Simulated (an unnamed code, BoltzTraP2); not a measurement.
# LiBiSe2 (invented, alpha-NaFeO2 type): deformation potentials from strained cells

Aim: how do the band edges of LiBiSe2 (invented, alpha-NaFeO2 type) move and split under small strains? The cell was relaxed beforehand at this level; its volume lies 4.8 % under that of the starting entry.

Method: DFT LDA, scalar-relativistic, plane waves, PAW, in the unnamed code.

This is a report of a sequence of runs, with most program output left out.

## (1) Starting point

Symmetry: R-3m, No. 166, trigonal system. The conventional cell has a = 4.041 Å, b = 4.041 Å, c = 19.206 Å, α = 90.00°, β = 90.00°, γ = 120.00°. Li has 6 Se at 2.75 Å nearest. Nearest to Bi lie 6 Se at 2.91 Å. Se has 3 Li at 2.75 Å and 3 Bi at 2.91 Å nearest. Farther neighbours and most contacts between anions are not listed.

## (2) Tighter thresholds

The runs that follow take small differences, which need a base closer to rest than an ordinary relaxation gives.

input.yaml

```yaml
crystal:
  lattice:
    - [2.0203456962, 1.1664471315, 6.4018392573]
    - [-2.0203456962, 1.1664471315, 6.4018392573]
    - [0.0, -2.3328942631, 6.4018392573]
  atoms:
    - { symbol: Li, position: [1.0, 0.0, 0.0] }
    - { symbol: Bi, position: [0.5, 0.5, 0.5] }
    - { symbol: Se, position: [0.2571222351, 0.2571222351, 0.2571222351] }
    - { symbol: Se, position: [0.7428777649, 0.7428777649, 0.7428777649] }
kpoints:
  mp_grid: { grid: [9, 9, 9] }
hamiltonian:
  xc: lda
scf:
  occupations: { method: fixed }
output:
  forces: true
  stress: true
  eigenvalues: true
relax:
  adjacent_minimum: "off"
  f_tol: 0.001
  max_steps: 60
  cell: { stress_tol: 0.01 }
```

The run is started by

```
$ dft run input.yaml --threads 2 --pin off --max-ram 5120MiB --backend cpu --events-out ev --progress --plain --runs-dir out
```

Elapsed: 4.9 s, on 2 threads of AMD EPYC 9R45, shared host; peak memory 0.55 GiB; 9.4 s of CPU time.

Little changed from the start: no atom moved by 0.005 Å and no cell edge by 0.1 %.

Numbers from this step:

| Quantity | Value |
| --- | --- |
| free energy | -23056.9587 eV |
| pressure | 0.001291 GPa |
| energy per atom | -5764.2397 eV |
| volume per atom | 22.63 Å³ |
| VBM k | 0.4444, 0.4444, 0.4444 |
| CBM k | 0.4444, 0.4444, 0.4444 |
| gap on the ground-state mesh | 0.8769 eV |
| direct gap on the ground-state mesh | 0.8769 eV |

## (3) Effective masses

The curvature is taken from levels at small steps around each extremum, in 13 directions and at two step lengths.

input.yaml, the sections that differ from step 2:

```yaml
scf:
  occupations: { method: gaussian, width: 0.01 }
  n_extra_bands: 10
output:
  eigenvalues: true
  eigenstates:
    kpoints:
      - [-0.5, -0.5, -0.5]
      - [-0.497427616, -0.502572384, -0.5]
      - [-0.498514833, -0.498514833, -0.502970333]
      - [-0.491848925, -0.491848925, -0.491848925]
      - [-0.497130878, -0.500768779, -0.502100343]
      - [-0.499231221, -0.502869122, -0.497899657]
      - [-0.492417369, -0.49605527, -0.49423632]
      - [-0.50394473, -0.507582631, -0.50576368]
      [... 257 more points cut here ...]
checkpoint:
  read: start.run
  write: ck
  compress: false
  write_wavefunctions: false
  write_every: 100000
# crystal, kpoints, hamiltonian: as in step 2
# relax: removed
```

Elapsed: 6.6 s, on 2 threads; peak memory 0.69 GiB.

This step gave:

| Item | Value |
| --- | --- |
| gap | 0.8088 eV |
| least direct gap at the extrema | 0.8088 eV |

Principal masses from central differences at 0.008 and 0.03 1/Å; none where several bands meet, where no mass tensor could be fitted or where the gap at the point is too small for a parabola. Band extrema:

| band | point | k1 | k2 | k3 | valleys in the zone | degeneracy | E - E_VBM (eV) | direct gap there (eV) | m1 (m_e) | m2 (m_e) | m3 (m_e) | DOS mass of one valley (m_e) | conductivity mass (m_e) | non-parabolicity (1/eV) |
| --- | --- | --- | --- | --- | --- | --- | --- | --- | --- | --- | --- | --- | --- | --- |
| conduction | T | -0.5 | -0.5 | -0.5 | 1 | 1 | 0.8088 | 0.8088 | 0.13 | 0.13 | 0.467 | 0.199 | 0.171 | - |
| conduction | F | 0 | -0.5 | -0.5 | 3 | 1 | 1.196 | 2.214 | 0.146 | 0.147 | 3.59 | 0.425 | 0.215 | - |
| conduction | (0.03,0.21,0.21) | 0.0262 | 0.2121 | 0.2121 | 6 | 1 | 1.238 | 1.844 | 0.171 | 0.3 | 0.93 | 0.363 | 0.293 | - |
| valence | T | -0.5 | -0.5 | -0.5 | 1 | 1 | 0 | 0.8088 | 0.243 | 1.35 | 1.35 | 0.761 | 0.536 | - |
| valence | Γ-S_0 0.53 | 0 | 0.1809 | -0.1809 | 6 | 1 | -0.259 | 2.259 | 0.182 | 0.482 | 1.27 | 0.481 | 0.359 | - |

The refined gap is 0.809 eV, 68 meV under the value on the ground-state mesh, which misses an extremum. Spin–orbit coupling is left out, and with these heavy atoms it can move the edges and change the masses.

## (4) Strained cell: uniform, +0.5 %

Uniform scaling of the cell gives the volume potentials and the stiffness against it.

The cell differs from the one that the last finished run ended in (a 6.814 → 6.848 Å, b 6.814 → 6.848 Å, c 6.814 → 6.848 Å).

input.yaml

```yaml
crystal:
  lattice:
    - [2.0304474247, 1.1722793672, 6.4338484536]
    - [-2.0304474247, 1.1722793672, 6.4338484536]
    - [0.0, -2.3445587344, 6.4338484536]
  atoms:
    - { symbol: Li, position: [1.0, 0.0, 0.0] }
    - { symbol: Bi, position: [0.5, 0.5, 0.5] }
    - { symbol: Se, position: [0.2571222351, 0.2571222351, 0.2571222351] }
    - { symbol: Se, position: [0.7428777649, 0.7428777649, 0.7428777649] }
kpoints:
  mp_grid: { grid: [6, 6, 6] }
hamiltonian:
  xc: lda
scf:
  occupations: { method: gaussian, width: 0.01 }
  n_extra_bands: 7
output:
  forces: true
  stress: true
  eigenvalues: true
  eigenstates:
    kpoints:
      - [0.5, 0.5, 0.5]
      - [0.0, 0.5, 0.5]
      - [0.5, 0.0, 0.5]
      - [0.5, 0.5, 0.0]
      - [-0.026183712, -0.21207955, -0.21207955]
      - [-0.21207955, -0.026183712, -0.21207955]
      - [-0.21207955, -0.21207955, -0.026183712]
      - [0.5, 0.5, 0.5]
  write_potential: true
  volumetric_format: npy
relax:
  adjacent_minimum: "off"
  f_tol: 0.002
  max_steps: 30
```

Elapsed: 3.2 s, on 2 threads; peak memory 0.48 GiB; 6 s of CPU time.

Relaxation path:

```csv
step,energy less that of the first step (eV),largest force component (eV/Å)
1,0.0000,0.0717
2,0.0024,0.1470
3,-0.0008,0.0015
```

Relaxation step 2 was tried and not accepted.

Forces are held to the 12 operations that the run works with; a distortion that breaks them can't arise in this run.

The atoms that moved most (Å):

```
atom     dx     dy      dz  length
 Se4  0.000  0.000   0.010   0.010
 Se3  0.000  0.000  -0.010   0.010
```

The relaxed structure:

```cif
data_structure
_symmetry_space_group_name_H-M 'P 1'
_symmetry_Int_Tables_number 1
_cell_length_a 6.8477
_cell_length_b 6.8477
_cell_length_c 6.8477
_cell_angle_alpha 34.497
_cell_angle_beta 34.497
_cell_angle_gamma 34.497
_cell_volume 91.89
loop_
_atom_site_label
_atom_site_type_symbol
_atom_site_fract_x
_atom_site_fract_y
_atom_site_fract_z
_atom_site_occupancy
Li1 Li 0.00000 0.00000 0.00000 1
Bi2 Bi 0.50000 0.50000 0.50000 1
Se3 Se 0.25659 0.25659 0.25659 1
Se4 Se 0.74341 0.74341 0.74341 1
```

From the run's Fermi level; bands 1 to 25 are filled. Levels at the listed points:

```csv
k1,k2,k3,band 23 (eV),band 24 (eV),band 25 (eV),band 26 (eV),band 27 (eV),band 28 (eV)
0.5,0.5,0.5,-1.343,-1.343,-0.4109,0.4109,1.769,1.769
0,0.5,0.5,-2.806,-1.427,-1.365,0.8512,1.9,2.34
0.5,0,0.5,-2.806,-1.427,-1.365,0.8512,1.9,2.34
0.5,0.5,0,-2.806,-1.427,-1.365,0.8512,1.9,2.34
-0.0262,-0.2121,-0.2121,-1.484,-1.463,-0.9745,0.8545,2.213,2.359
-0.2121,-0.0262,-0.2121,-1.484,-1.463,-0.9745,0.8545,2.213,2.359
-0.2121,-0.2121,-0.0262,-1.484,-1.463,-0.9745,0.8545,2.213,2.359
0.5,0.5,0.5,-1.343,-1.343,-0.4109,0.4109,1.769,1.769
```

The pressure is -0.69 GPa.

## (5) Strained cell: uniform, -0.5 %

The same strain reversed: the difference of the two runs gives the linear term.

The cell differs from the one that the last finished run ended in (a 6.848 → 6.780 Å, b 6.848 → 6.780 Å, c 6.848 → 6.780 Å).

Edit input.yaml of step 4 so:

```diff
@@ -2,5 +2,5 @@
   lattice:
-    - [2.0304474247, 1.1722793672, 6.4338484536]
-    - [-2.0304474247, 1.1722793672, 6.4338484536]
-    - [0.0, -2.3445587344, 6.4338484536]
+    - [2.0102439677, 1.1606148959, 6.369830061]
+    - [-2.0102439677, 1.1606148959, 6.369830061]
+    - [0.0, -2.3212297918, 6.369830061]
   atoms:
```

Wall time 4 s (2 threads); peak memory 0.47 GiB; 7.5 s of CPU time.

Relaxation path:

```
step  energy less that of the first step (eV)  largest force component (eV/Å)
   1                                   0.0000                          0.1044
   2                                   0.0056                          0.2253
   3                                  -0.0015                          0.0037
   4                                  -0.0015                          0.0000
```

Relaxation step 2 was tried and not accepted.

The run keeps the 12 symmetry operations that it works with, so distortions that break them were not tested.

The atoms that moved most (Å):

```
atom     dx     dy      dz  length
 Se4  0.000  0.000  -0.014   0.014
 Se3  0.000  0.000   0.014   0.014
```

Final coordinates:

```
Li Bi Se
1.0
     2.01024    1.16061    6.36983
    -2.01024    1.16061    6.36983
     0.00000   -2.32123    6.36983
Li Bi Se
1 1 2
Cartesian
  2.0102 1.1606 6.3698
  0.0000 0.0000 9.5547
  0.0000 0.0000 4.9277
  0.0000 0.0000 14.1818
```

From the run's Fermi level; bands 1 to 25 are filled. Levels at the listed points:

| k1 | k2 | k3 | band 23 (eV) | band 24 (eV) | band 25 (eV) | band 26 (eV) | band 27 (eV) | band 28 (eV) |
| --- | --- | --- | --- | --- | --- | --- | --- | --- |
| 0.5 | 0.5 | 0.5 | -1.444 | -1.444 | -0.3938 | 0.3938 | 1.709 | 1.709 |
| 0 | 0.5 | 0.5 | -3.006 | -1.535 | -1.484 | 0.7136 | 1.749 | 2.228 |
| 0.5 | 0 | 0.5 | -3.006 | -1.535 | -1.484 | 0.7136 | 1.749 | 2.228 |
| 0.5 | 0.5 | 0 | -3.006 | -1.535 | -1.484 | 0.7136 | 1.749 | 2.228 |
| -0.0262 | -0.2121 | -0.2121 | -1.607 | -1.59 | -1.05 | 0.8017 | 2.147 | 2.327 |
| -0.2121 | -0.0262 | -0.2121 | -1.607 | -1.59 | -1.05 | 0.8017 | 2.147 | 2.327 |
| -0.2121 | -0.2121 | -0.0262 | -1.607 | -1.59 | -1.05 | 0.8017 | 2.147 | 2.327 |
| 0.5 | 0.5 | 0.5 | -1.444 | -1.444 | -0.3938 | 0.3938 | 1.709 | 1.709 |

The pressure is 0.69 GPa.

First to last step the energy falls by 0.001 eV; the largest move, 0.014 Å, is that of Se4 and 1 other atom alike.

## (6) Strained cell: along x, +0.5 %

A stretch along x gives the potentials and stresses for that axis.

The cell differs from the one that the last finished run ended in (a 6.780 → 6.817 Å, b 6.780 → 6.817 Å, c 6.780 → 6.814 Å).

Edit input.yaml of step 5 so:

```diff
@@ -2,5 +2,5 @@
   lattice:
-    - [2.0102439677, 1.1606148959, 6.369830061]
-    - [-2.0102439677, 1.1606148959, 6.369830061]
-    - [0.0, -2.3212297918, 6.369830061]
+    - [2.0304474247, 1.1664471315, 6.4018392573]
+    - [-2.0304474247, 1.1664471315, 6.4018392573]
+    - [0.0, -2.3328942631, 6.4018392573]
   atoms:
```

Elapsed: 5.9 s, on 2 threads; peak memory 0.54 GiB.

No atom moved by 0.005 Å in the relaxation.

From the run's Fermi level; bands 1 to 25 are filled. Levels at the listed points:

```
     k1       k2       k3  band 23 (eV)  band 24 (eV)  band 25 (eV)  band 26 (eV)  band 27 (eV)  band 28 (eV)
    0.5      0.5      0.5        -1.384         -1.37       -0.4001        0.4001         1.739         1.758
      0      0.5      0.5        -2.862        -1.448        -1.387        0.8267         1.867         2.325
    0.5        0      0.5        -2.862        -1.448        -1.387        0.8267         1.867         2.325
    0.5      0.5        0        -2.876        -1.475        -1.397        0.7905          1.83         2.309
-0.0262  -0.2121  -0.2121        -1.521        -1.483       -0.9931        0.8464         2.194         2.341
-0.2121  -0.0262  -0.2121        -1.521        -1.483       -0.9931        0.8464         2.194         2.341
-0.2121  -0.2121  -0.0262        -1.535        -1.502        -1.002        0.8212         2.183         2.363
    0.5      0.5      0.5        -1.384         -1.37       -0.4001        0.4001         1.739         1.758
```

## (7) Strained cell: along x, -0.5 %

The cell differs from the one that the last finished run ended in (γ 34.7 → 34.3°; other edges change by under 0.2 %).

Edit input.yaml of step 6 so:

```diff
@@ -2,4 +2,4 @@
   lattice:
-    - [2.0304474247, 1.1664471315, 6.4018392573]
-    - [-2.0304474247, 1.1664471315, 6.4018392573]
+    - [2.0102439677, 1.1664471315, 6.4018392573]
+    - [-2.0102439677, 1.1664471315, 6.4018392573]
     - [0.0, -2.3328942631, 6.4018392573]
```

Wall time 5.9 s (2 threads); peak memory 0.53 GiB; 11 s of CPU time.

Step by step:

```csv
step,energy less that of the first step (eV),largest force component (eV/Å)
1,0.0000,0.0384
2,0.0008,0.0812
3,-0.0003,0.0008
```

Relaxation step 2 was tried and not accepted.

The run keeps the 4 symmetry operations that it works with, so distortions that break them were not tested.

Final coordinates:

```xyz
4
Lattice="2.0102 1.1664 6.4018 -2.0102 1.1664 6.4018 0.0000 -2.3329 6.4018" Properties=species:S:1:pos:R:3 pbc="T T T"
Li    2.0102    1.1664    6.4018
Bi    0.0000    0.0000    9.6028
Se    0.0000    0.0035    4.9436
Se    0.0000   -0.0035   14.2619
```

From the run's Fermi level; bands 1 to 25 are filled. Levels at the listed points:

| k1 | k2 | k3 | band 23 (eV) | band 24 (eV) | band 25 (eV) | band 26 (eV) | band 27 (eV) | band 28 (eV) |
| --- | --- | --- | --- | --- | --- | --- | --- | --- |
| 0.5 | 0.5 | 0.5 | -1.415 | -1.401 | -0.4049 | 0.4049 | 1.721 | 1.741 |
| 0 | 0.5 | 0.5 | -2.948 | -1.512 | -1.46 | 0.7403 | 1.784 | 2.244 |
| 0.5 | 0 | 0.5 | -2.948 | -1.512 | -1.46 | 0.7403 | 1.784 | 2.244 |
| 0.5 | 0.5 | 0 | -2.934 | -1.484 | -1.451 | 0.7759 | 1.822 | 2.261 |
| -0.0262 | -0.2121 | -0.2121 | -1.579 | -1.557 | -1.031 | 0.8111 | 2.163 | 2.351 |
| -0.2121 | -0.0262 | -0.2121 | -1.579 | -1.557 | -1.031 | 0.8111 | 2.163 | 2.351 |
| -0.2121 | -0.2121 | -0.0262 | -1.552 | -1.549 | -1.022 | 0.8366 | 2.179 | 2.324 |
| 0.5 | 0.5 | 0.5 | -1.415 | -1.401 | -0.4049 | 0.4049 | 1.721 | 1.741 |

First to last step the energy falls by 0.000 eV; the largest move, 0.006 Å, is that of Se4 and 1 other atom alike.

## (8) Strained cell: along z, +0.5 %

A stretch along z gives the potentials and stresses for that axis.

The cell differs from the one that the last finished run ended in (a 6.811 → 6.844 Å, b 6.811 → 6.844 Å, c 6.814 → 6.844 Å).

Edit input.yaml of step 7 so:

```diff
@@ -2,5 +2,5 @@
   lattice:
-    - [2.0102439677, 1.1664471315, 6.4018392573]
-    - [-2.0102439677, 1.1664471315, 6.4018392573]
-    - [0.0, -2.3328942631, 6.4018392573]
+    - [2.0203456962, 1.1664471315, 6.4338484536]
+    - [-2.0203456962, 1.1664471315, 6.4338484536]
+    - [0.0, -2.3328942631, 6.4338484536]
   atoms:
```

The job ended after 3.1 s (2 threads; peak memory 0.48 GiB).

From the run's Fermi level; bands 1 to 25 are filled. Levels at the listed points:

```
     k1       k2       k3  band 23 (eV)  band 24 (eV)  band 25 (eV)  band 26 (eV)  band 27 (eV)  band 28 (eV)
    0.5      0.5      0.5        -1.373        -1.373       -0.4161        0.4161         1.752         1.752
      0      0.5      0.5        -2.881        -1.472        -1.431         0.791         1.844         2.272
    0.5        0      0.5        -2.881        -1.472        -1.431         0.791         1.844         2.272
    0.5      0.5        0        -2.881        -1.472        -1.431         0.791         1.844         2.272
-0.0262  -0.2121  -0.2121         -1.53        -1.524        -1.006        0.8371         2.192         2.354
-0.2121  -0.0262  -0.2121         -1.53        -1.524        -1.006        0.8371         2.192         2.354
-0.2121  -0.2121  -0.0262         -1.53        -1.524        -1.006        0.8371         2.192         2.354
    0.5      0.5      0.5        -1.373        -1.373       -0.4161        0.4161         1.752         1.752
```

(Continued in part 2 of 2.)

[Launcher and loader lines and one remark on files are left out of these logs.]

[Logs are printed without paths, hosts, clocks, repeated set-up lines and the standing remarks that a program may print on its own settings, such as how far it seeks lower states.]

[Hosts, paths, dates, database ids (printed as entryN), source tags and the programs' standing remarks are cut or masked in the printed files.]
